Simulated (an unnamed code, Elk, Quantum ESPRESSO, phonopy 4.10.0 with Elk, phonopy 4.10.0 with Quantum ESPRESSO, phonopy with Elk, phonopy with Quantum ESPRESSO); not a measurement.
# CsH (F-43m): modes at Γ in several programs, part 2 of 2

Is this structure of CsH (F-43m) stable at the zone centre, and do the programs agree?

unnamed code; DFT LDA, scalar-relativistic, plane waves, PAW (first level; the others are named where they enter).

So far, highest optical zone-centre mode (no LO-TO term) (cm⁻¹): step 5 (reference phonons by linear response) 541.

The structure was built from a prototype and need not be the compound's stable phase.

## (6) The level's own cell, Quantum ESPRESSO LDA

A level has its own equilibrium cell, which is sought here; levels that aren't relaxed below take the first one's cell. Plane waves with JTH PAW potentials: the basis doesn't move with the atoms and converges with the cutoff.

This step: DFT LDA, scalar-relativistic, plane waves, JTH PAW pseudopotentials (Quantum ESPRESSO 7.5).

Input file relax.py:

```python
import os
import numpy as np
from ase.io import read, write
from ase.calculators.espresso import Espresso, EspressoProfile
from ase.constraints import FixSymmetry
from ase.optimize import BFGS
from ase.filters import FrechetCellFilter

def calculator(label):
    return Espresso(profile=EspressoProfile(command='mpirun -n 2 pw.x -nk 2', pseudo_dir=os.path.abspath('pseudo')), directory=label,
                    pseudopotentials={'Cs': 'Cs.upf', 'H': 'H.upf'}, kpts=(6, 6, 6),
                    input_data=dict(ecutwfc=54.0, ecutrho=270.0, occupations='smearing', smearing='gaussian', degauss=0.002, conv_thr=1e-10,
                                    mixing_beta=0.7, electron_maxstep=200, tprnfor=True, tstress=True))

atoms = read('POSCAR')
atoms.set_constraint(FixSymmetry(atoms, symprec=1e-3))
atoms.calc = calculator('relax')
opt = BFGS(FrechetCellFilter(atoms), trajectory='relax.traj')
if not opt.run(fmax=0.002, steps=80):
    raise RuntimeError('relaxation not converged')
print('cell', atoms.cell.cellpar().round(4), 'volume per atom', round(atoms.get_volume() / len(atoms), 4))
```

Input file POSCAR:

```
Cs H 
 1.0000000000000000
     0.0000000000000000    3.3439046689588210    3.3439046689588210
     3.3439046689588210    0.0000000000000000    3.3439046689588210
     3.3439046689588210    3.3439046689588210    0.0000000000000000
 Cs  H  
   1   1
Direct
 -0.0000000000000000  0.0000000000000000  0.0000000000000000
  0.2500000000000000  0.2500000000000000  0.2500000000000000
```

The run is started by

```
> python relax.py
```

What it wrote:

```text
[clock times left out]
Step          Energy          fmax
BFGS:    0    -5505.133848        0.015414
BFGS:    1    -5505.133823        0.014963
BFGS:    2    -5505.133302        0.006042
BFGS:    3    -5505.133533        0.000136
cell [ 4.7162  4.7162  4.7162 60.     60.     60.    ] volume per atom 37.0877
```

Relaxation path:

```
step  energy less that of the first step (eV)  volume (Å³)
   1                                   0.0000        74.78
   2                                   0.0000        74.76
   3                                   0.0005        73.94
   4                                   0.0003        74.18
```

```
conventional cell, symmetrised  before  after  change
                         a (Å)   6.688  6.670  -0.3 %
                         b (Å)   6.688  6.670  -0.3 %
                         c (Å)   6.688  6.670  -0.3 %
              volume (Å³/atom)   37.39  37.09  -0.8 %
```

The relaxed structure:

```xyz
2
Lattice="0.0000 3.3349 3.3349 3.3349 0.0000 3.3349 3.3349 3.3349 0.0000" Properties=species:S:1:pos:R:3 pbc="T T T"
Cs    0.0000    0.0000    0.0000
H     1.6674    1.6674    1.6674
```

Worked out from the results:

```
volume per atom : 37.09 Å³
```

Its volume is 0.8 % below that of the first level. The cutoff is raised for this step, since the stress converges more slowly than the forces and a low one would shrink the cell.

## (7) Forces on displaced atoms, Quantum ESPRESSO LDA (own cell)

At the zone centre all cells move alike, so single atoms of the unit cell are moved, by 0.02 Å along the few directions that symmetry leaves unlike.

Input file forces.py:

```python
import os
import numpy as np
from ase.io import read, write
from ase.calculators.espresso import Espresso, EspressoProfile
from glob import glob

def calculator(label):
    return Espresso(profile=EspressoProfile(command='mpirun -n 2 pw.x -nk 2', pseudo_dir=os.path.abspath('pseudo')), directory=label,
                    pseudopotentials={'Cs': 'Cs.upf', 'H': 'H.upf'}, kpts=(6, 6, 6),
                    input_data=dict(ecutwfc=40.0, ecutrho=200.0, occupations='smearing', smearing='gaussian', degauss=0.002, conv_thr=1e-10,
                                    mixing_beta=0.7, electron_maxstep=200, tprnfor=True, tstress=False))

forces = []
for name in sorted(glob('POSCAR-*')):
    atoms = read(name, format='vasp')
    atoms.calc = calculator(name.replace('POSCAR', 'disp'))
    forces.append(atoms.get_forces())
    print(name, 'energy', round(atoms.get_potential_energy(), 6), 'eV  largest force', round(float(abs(forces[-1]).max()), 5), 'eV/A', flush=True)
np.save('forces.npy', np.array(forces))
```

Input file POSCAR:

```
Cs H 
 1.0000000000000000
     0.0000000000000000    3.3348520000000019    3.3348519999999997
     3.3348520000000010    0.0000000000000000    3.3348519999999997
     3.3348520000000019    3.3348520000000024    0.0000000000000000
 Cs  H  
   1   1
Direct
  0.0000000000000000  0.0000000000000000 -0.0000000000000000
  0.2500000000000000  0.2500000000000000  0.2500000000000000
```

Input file displace.py:

```python
import phonopy
from phonopy.interface.calculator import read_crystal_structure, write_supercells_with_displacements

cell, info = read_crystal_structure('POSCAR', interface_mode='vasp')
ph = phonopy.Phonopy(cell, supercell_matrix=[1, 1, 1], primitive_matrix='P')
ph.generate_displacements(distance=0.02)
write_supercells_with_displacements('vasp', ph.supercell, ph.supercells_with_displacements)
ph.save('phonopy_disp.yaml')
print(len(ph.supercells_with_displacements), 'displaced supercells of', len(ph.supercell), 'atoms')
```

The run is started by

```
> python displace.py
> python forces.py
```

What it wrote:

```text
POSCAR-001 energy -5505.080804 eV  largest force 0.01586 eV/A
POSCAR-002 energy -5505.080804 eV  largest force 0.01586 eV/A
```

The largest force component is 0.016 eV/Å. The forces are taken at 40 Ry, well under the cutoff of the relaxation, so they carry a larger basis error.

## (8) From forces to phonons, Quantum ESPRESSO LDA (own cell)

Forces over shifts give the constants, symmetry fills in the rest, and the drift of the forces is removed so that the acoustic modes vanish at Γ.

Input file phonons.py:

```python
import numpy as np
import phonopy

ph = phonopy.load('phonopy_disp.yaml', produce_fc=False, is_nac=False)
f = np.load('forces.npy')
ph.forces = f - f.mean(axis=1, keepdims=True)
ph.produce_force_constants()
ph.symmetrize_force_constants()
ph.run_qpoints([[0, 0, 0]])
print('THz', np.round(ph.qpoints.frequencies[0], 3))
ph.set_irreps([0, 0, 0], degeneracy_tolerance=0.05)
ph.show_irreps()
```

The run is started by

```
> python phonons.py
```

What it wrote:

```text
THz [-0.    -0.     0.    16.554 16.554 16.554]

-------------------------------
  Irreducible representations
-------------------------------
q-point: [0. 0. 0.]
Point group: -43m
Point group at q-point: -43m

Original rotation matrices:

     1         2         3         4         5         6
 --------  --------  --------  --------  --------  --------
  1  0  0   0  1  0   0  0  1  -1 -1 -1  -1 -1 -1   1  0  0
  0  1  0   0  0  1  -1 -1 -1   1  0  0   0  0  1  -1 -1 -1
  0  0  1  -1 -1 -1   1  0  0   0  1  0   0  1  0   0  0  1

     7         8         9        10        11        12
 --------  --------  --------  --------  --------  --------
  0  1  0   0  0  1  -1 -1 -1   1  0  0   0  1  0   0  0  1
  1  0  0   0  1  0   1  0  0   0  1  0   0  0  1  -1 -1 -1
 -1 -1 -1   1  0  0   0  0  1  -1 -1 -1   1  0  0   0  1  0

    13        14        15        16        17        18
 --------  --------  --------  --------  --------  --------
  1  0  0   0  1  0   0  0  1  -1 -1 -1   0  1  0   0  0  1
 -1 -1 -1   1  0  0   0  1  0   0  0  1  -1 -1 -1   1  0  0
  0  1  0   0  0  1  -1 -1 -1   1  0  0   0  0  1  -1 -1 -1

    19        20        21        22        23        24
 --------  --------  --------  --------  --------  --------
 -1 -1 -1   1  0  0   0  0  1  -1 -1 -1   1  0  0   0  1  0
  0  1  0   0  0  1   1  0  0   0  1  0   0  0  1  -1 -1 -1
  1  0  0   0  1  0   0  1  0   0  0  1  -1 -1 -1   1  0  0

Transformation matrix:

 0.000  0.500  0.500
-0.500 -0.500  0.000
 0.500  0.000  0.500

Rotation matrices after transformation matrix:

     E        S4        C2        S4        C2        sgd
 --------  --------  --------  --------  --------  --------
  1  0  0   0  1  0  -1  0  0   0 -1  0   1  0  0   0  1  0
  0  1  0  -1  0  0   0 -1  0   1  0  0   0 -1  0   1  0  0
  0  0  1   0  0 -1   0  0  1   0  0 -1   0  0 -1   0  0  1

    C2        sgd       C3        sgd       C3        S4
 --------  --------  --------  --------  --------  --------
 -1  0  0   0 -1  0   0  0  1   0  0 -1   0  0  1   0  0 -1
  0  1  0  -1  0  0   1  0  0   0  1  0  -1  0  0   0 -1  0
  0  0 -1   0  0  1   0  1  0  -1  0  0   0 -1  0   1  0  0

    C3        sgd       C3        S4        C3        S4
 --------  --------  --------  --------  --------  --------
  0  0 -1   0  0  1   0  0 -1   0  0  1   0  1  0  -1  0  0
  1  0  0   0  1  0  -1  0  0   0 -1  0   0  0  1   0  0 -1
  0 -1  0   1  0  0   0  1  0  -1  0  0   1  0  0   0  1  0

    C3        sgd       C3        sgd       C3        S4
 --------  --------  --------  --------  --------  --------
  0 -1  0   1  0  0   0 -1  0   1  0  0   0  1  0  -1  0  0
  0  0  1   0  0 -1   0  0 -1   0  0  1   0  0 -1   0  0  1
 -1  0  0   0 -1  0   1  0  0   0  1  0  -1  0  0   0 -1  0

Character table:

  1 (  -0.000): T2
    ( 3,   0.0) ( 1, 180.0) ( 1, 180.0) ( 1, 180.0) ( 1, 180.0) ( 1,   0.0)
    ( 1, 180.0) ( 1,   0.0) ( 0,   0.0) ( 1,   0.0) ( 0,   0.0) ( 1, 180.0)
    ( 0,   0.0) ( 1,   0.0) ( 0,   0.0) ( 1, 180.0) ( 0,   0.0) ( 1, 180.0)
    ( 0,   0.0) ( 1,   0.0) ( 0,   0.0) ( 1,   0.0) ( 0,   0.0) ( 1, 180.0)

  4 (  16.554): T2
    ( 3,   0.0) ( 1, 180.0) ( 1, 180.0) ( 1, 180.0) ( 1, 180.0) ( 1,   0.0)
    ( 1, 180.0) ( 1,   0.0) ( 0,   0.0) ( 1,   0.0) ( 0,   0.0) ( 1, 180.0)
    ( 0,   0.0) ( 1,   0.0) ( 0,   0.0) ( 1, 180.0) ( 0,   0.0) ( 1, 180.0)
    ( 0,   0.0) ( 1,   0.0) ( 0,   0.0) ( 1,   0.0) ( 0,   0.0) ( 1, 180.0)
```

Numbers from this step:

* highest optical zone-centre mode (no LO-TO term): 552.2 cm⁻¹
* lowest optical zone-centre mode: 552.2 cm⁻¹

No LO-TO term; unit eigenvectors of the mass-weighted matrix. The modes at Γ (shares of kinetic energy by element, %):

```
mode  frequency (cm⁻¹)  symmetry  Cs %  H %
   1               0.0        T2    99    1
   2               0.0        T2    99    1
   3               0.0        T2    99    1
   4             552.2        T2     1   99
   5             552.2        T2     1   99
   6             552.2        T2     1   99
```

The highest optical mode goes from 541 cm⁻¹ in the first level to 552 cm⁻¹, in a cell 0.8 % smaller, which alone would push it that way.

## (9) The two compared: unnamed-code LDA and Quantum ESPRESSO LDA JTH PAW 40 (own cell)

Both runs label their modes, so like is set beside like.

Numbers from this step:

* root-mean-square difference: 10.9 cm⁻¹
* largest difference: 10.9 cm⁻¹

Optical modes, paired by symmetry label. Frequencies side by side, by row:

```
q (reciprocal lattice)  mode  unnamed LDA (cm⁻¹)  Quantum ESPRESSO LDA JTH PAW 40 (own cell) (cm⁻¹)
                 0 0 0     4              541.3                                              552.2
                 0 0 0     5              541.3                                              552.2
                 0 0 0     6              541.3                                              552.2
```

The largest difference on the solved modes is 10.9 cm⁻¹, 2.0 % of the first level's highest frequency, on a mode that goes from 541 to 552 cm⁻¹.

## (10) Displaced cells, Elk LDA

An all-electron basis needs no pseudopotential; its forces carry a basis error. Each shift is made both ways, which removes forces left at rest.

This step: DFT LDA, all-electron LAPW, scalar-relativistic valence (Elk 11.2.3 (patched)).

Input file forces.py:

```python
import os
import numpy as np
from ase.io import read, write
from ase.calculators.elk import ELK, ElkProfile
from glob import glob

def calculator(label):
    return ELK(profile=ElkProfile(command='elk', sppath=os.path.abspath('species') + '/'), directory=label, tasks=[0], xctype=3, ngridk=np.array((6, 6, 6)),
               rgkmax=7.0, gmaxvr=14.0, lmaxo=8, lmaxapw=10, stype=3, swidth=0.00037, epspot=1e-8, epsengy=1e-6, maxscl=200, mixtype=3, nempty=6)

forces = []
for name in sorted(glob('POSCAR-*')):
    atoms = read(name, format='vasp')
    atoms.calc = calculator(name.replace('POSCAR', 'disp'))
    forces.append(atoms.get_forces())
    print(name, 'energy', round(atoms.get_potential_energy(), 6), 'eV  largest force', round(float(abs(forces[-1]).max()), 5), 'eV/A', flush=True)
np.save('forces.npy', np.array(forces))
```

Input file POSCAR:

```
Cs H 
 1.0000000000000000
     0.0000000000000000    3.3439046689588210    3.3439046689588210
     3.3439046689588210    0.0000000000000000    3.3439046689588210
     3.3439046689588210    3.3439046689588210    0.0000000000000000
 Cs  H  
   1   1
Direct
 -0.0000000000000000  0.0000000000000000  0.0000000000000000
  0.2500000000000000  0.2500000000000000  0.2500000000000000
```

Edit displace.py of step 7 so:

```diff
@@ -5,3 +5,3 @@
 ph = phonopy.Phonopy(cell, supercell_matrix=[1, 1, 1], primitive_matrix='P')
-ph.generate_displacements(distance=0.02)
+ph.generate_displacements(distance=0.03, is_plusminus=True)
 write_supercells_with_displacements('vasp', ph.supercell, ph.supercells_with_displacements)
```

The run is started by

```
> python displace.py
> OMP_NUM_THREADS=2 python forces.py
```

What it wrote:

```text
POSCAR-001 energy -211834.409604 eV  largest force 0.02286 eV/A
POSCAR-002 energy -211834.409604 eV  largest force 0.02315 eV/A
POSCAR-003 energy -211834.409604 eV  largest force 0.02315 eV/A
POSCAR-004 energy -211834.409604 eV  largest force 0.02286 eV/A
```

Numbers from this step:

```
net force left over, by displaced cell : 0, 0, 0, 0 eV/Å
```

The largest force component is 0.023 eV/Å.

## (11) Force constants by phonopy, Elk LDA

phonons.py is that of step 8.

The run is started by

```
> python phonons.py
```

What it wrote:

```text
THz [-0.     0.     0.    16.278 16.278 16.278]

-------------------------------
  Irreducible representations
-------------------------------
q-point: [0. 0. 0.]
Point group: -43m
Point group at q-point: -43m

Original rotation matrices:

     1         2         3         4         5         6
 --------  --------  --------  --------  --------  --------
  1  0  0   0  1  0   0  0  1  -1 -1 -1  -1 -1 -1   1  0  0
  0  1  0   0  0  1  -1 -1 -1   1  0  0   0  0  1  -1 -1 -1
  0  0  1  -1 -1 -1   1  0  0   0  1  0   0  1  0   0  0  1

     7         8         9        10        11        12
 --------  --------  --------  --------  --------  --------
  0  1  0   0  0  1  -1 -1 -1   1  0  0   0  1  0   0  0  1
  1  0  0   0  1  0   1  0  0   0  1  0   0  0  1  -1 -1 -1
 -1 -1 -1   1  0  0   0  0  1  -1 -1 -1   1  0  0   0  1  0

    13        14        15        16        17        18
 --------  --------  --------  --------  --------  --------
  1  0  0   0  1  0   0  0  1  -1 -1 -1   0  1  0   0  0  1
 -1 -1 -1   1  0  0   0  1  0   0  0  1  -1 -1 -1   1  0  0
  0  1  0   0  0  1  -1 -1 -1   1  0  0   0  0  1  -1 -1 -1

    19        20        21        22        23        24
 --------  --------  --------  --------  --------  --------
 -1 -1 -1   1  0  0   0  0  1  -1 -1 -1   1  0  0   0  1  0
  0  1  0   0  0  1   1  0  0   0  1  0   0  0  1  -1 -1 -1
  1  0  0   0  1  0   0  1  0   0  0  1  -1 -1 -1   1  0  0

Transformation matrix:

 0.000  0.500  0.500
-0.500 -0.500  0.000
 0.500  0.000  0.500

Rotation matrices after transformation matrix:

     E        S4        C2        S4        C2        sgd
 --------  --------  --------  --------  --------  --------
  1  0  0   0  1  0  -1  0  0   0 -1  0   1  0  0   0  1  0
  0  1  0  -1  0  0   0 -1  0   1  0  0   0 -1  0   1  0  0
  0  0  1   0  0 -1   0  0  1   0  0 -1   0  0 -1   0  0  1

    C2        sgd       C3        sgd       C3        S4
 --------  --------  --------  --------  --------  --------
 -1  0  0   0 -1  0   0  0  1   0  0 -1   0  0  1   0  0 -1
  0  1  0  -1  0  0   1  0  0   0  1  0  -1  0  0   0 -1  0
  0  0 -1   0  0  1   0  1  0  -1  0  0   0 -1  0   1  0  0

    C3        sgd       C3        S4        C3        S4
 --------  --------  --------  --------  --------  --------
  0  0 -1   0  0  1   0  0 -1   0  0  1   0  1  0  -1  0  0
  1  0  0   0  1  0  -1  0  0   0 -1  0   0  0  1   0  0 -1
  0 -1  0   1  0  0   0  1  0  -1  0  0   1  0  0   0  1  0

    C3        sgd       C3        sgd       C3        S4
 --------  --------  --------  --------  --------  --------
  0 -1  0   1  0  0   0 -1  0   1  0  0   0  1  0  -1  0  0
  0  0  1   0  0 -1   0  0 -1   0  0  1   0  0 -1   0  0  1
 -1  0  0   0 -1  0   1  0  0   0  1  0  -1  0  0   0 -1  0

Character table:

  1 (  -0.000): T2
    ( 3,   0.0) ( 1, 180.0) ( 1, 180.0) ( 1, 180.0) ( 1, 180.0) ( 1,   0.0)
    ( 1, 180.0) ( 1,   0.0) ( 0,   0.0) ( 1,   0.0) ( 0,   0.0) ( 1, 180.0)
    ( 0,   0.0) ( 1,   0.0) ( 0,   0.0) ( 1, 180.0) ( 0,   0.0) ( 1, 180.0)
    ( 0,   0.0) ( 1,   0.0) ( 0,   0.0) ( 1,   0.0) ( 0,   0.0) ( 1, 180.0)

  4 (  16.278): T2
    ( 3,   0.0) ( 1, 180.0) ( 1, 180.0) ( 1, 180.0) ( 1, 180.0) ( 1,   0.0)
    ( 1, 180.0) ( 1,   0.0) ( 0,   0.0) ( 1,   0.0) ( 0,   0.0) ( 1, 180.0)
    ( 0,   0.0) ( 1,   0.0) ( 0,   0.0) ( 1, 180.0) ( 0,   0.0) ( 1, 180.0)
    ( 0,   0.0) ( 1,   0.0) ( 0,   0.0) ( 1,   0.0) ( 0,   0.0) ( 1, 180.0)
```

Worked out from the results:

* highest optical zone-centre mode (no LO-TO term): 543.0 cm⁻¹
* lowest optical zone-centre mode: 543.0 cm⁻¹

No LO-TO term; unit eigenvectors of the mass-weighted matrix. The modes at Γ (shares of kinetic energy by element, %):

```
mode  frequency (cm⁻¹)  symmetry  Cs %  H %
   1               0.0        T2    99    1
   2               0.0        T2    99    1
   3               0.0        T2    99    1
   4             543.0        T2     1   99
   5             543.0        T2     1   99
   6             543.0        T2     1   99
```

The highest optical mode goes from 541.3 cm⁻¹ in the first level to 543.0 cm⁻¹ in the same cell.

## (12) Side by side: unnamed-code LDA and Elk LDA

Modes are paired by rank here, not by symmetry.

Worked out from the results:

- root-mean-square difference: 1.64 cm⁻¹
- largest difference: 1.64 cm⁻¹

Mode numbers are those of the first run; the acoustic modes at Γ are left out. Frequencies side by side, by row:

```
q (reciprocal lattice)  mode  unnamed LDA (cm⁻¹)  Elk LDA (cm⁻¹)
                 0 0 0     4              541.3             543
                 0 0 0     5              541.3             543
                 0 0 0     6              541.3             543
```

The largest difference on the solved modes is 1.64 cm⁻¹, 0.30 % of the first level's highest frequency.

## (13) The ladder

Results are set side by side.

Optical modes at the zone centre, no LO-TO term. Levels:

```
                                     level  volume (Å³/atom)  highest (cm⁻¹)  median (cm⁻¹)  lowest optical (cm⁻¹)  imaginary modes  CPU time (s)
                               unnamed LDA             37.39           541.3          541.3                  541.3                0          11.9
Quantum ESPRESSO LDA JTH PAW 40 (own cell)             37.09           552.2          552.2                  552.2                0             –
                                   Elk LDA             37.39             543            543                    543                0             –
```

The highest mode spans 541.3 to 552.2 cm⁻¹ over the rows.

## (14) Summary of results

| Item | Value |
| --- | --- |
| space group after relaxation | F-43m |
| volume per atom | 37.4 Å³ |
| gap on the k-mesh | 2.44 eV |
| highest and lowest optical mode, unnamed-code LDA | 541 and 541 cm⁻¹ |
| highest and lowest optical mode, Quantum ESPRESSO LDA JTH PAW 40 (own cell) | 552 and 552 cm⁻¹ |
| highest and lowest optical mode, Elk LDA | 543 and 543 cm⁻¹ |
| highest optical zone-centre mode (no LO-TO term) (first level) | 541.3 cm⁻¹ |

With unnamed-code LDA the optical modes of CsH at the zone centre lie at 541 cm⁻¹, so it is stable at Γ. Without the LO-TO term the highest polar mode is the transverse one. In the first level's cell, Elk LDA misses unnamed-code LDA by 0.30 % of its highest frequency (root mean square). Each in its own relaxed cell, Quantum ESPRESSO LDA JTH PAW 40 misses unnamed-code LDA by 2.0 % of its highest frequency (root mean square). Quantum ESPRESSO LDA JTH PAW 40 (own cell) and Elk LDA stand 1.7 % apart by the same measure. Elk is the one all-electron program here; unnamed-code LDA comes nearest to it, within 0.30 %. Where modes are paired by rank, a crossing of modes can hide larger changes than these shares show. No row of the table has an imaginary mode at the zone centre; other wavevectors were not solved. No LO-TO term was added to the displaced-cell results, so polar modes near Γ lack their splitting. These are harmonic frequencies at zero temperature: anharmonic shifts and linewidths and thermal expansion are left out. Spin-orbit coupling is left out, which can matter for the heavy elements here. The structure is a hypothetical one, built on a prototype.

[Host names and launcher messages were left out of these logs when they were recorded.]

[Logs are printed without paths, hosts, clocks, repeated set-up lines and the standing remarks that a program may print on its own settings, such as how far it seeks lower states.]

[Hosts, paths, dates, database ids (printed as entryN), source tags and the programs' standing remarks are cut or masked in the printed files.]
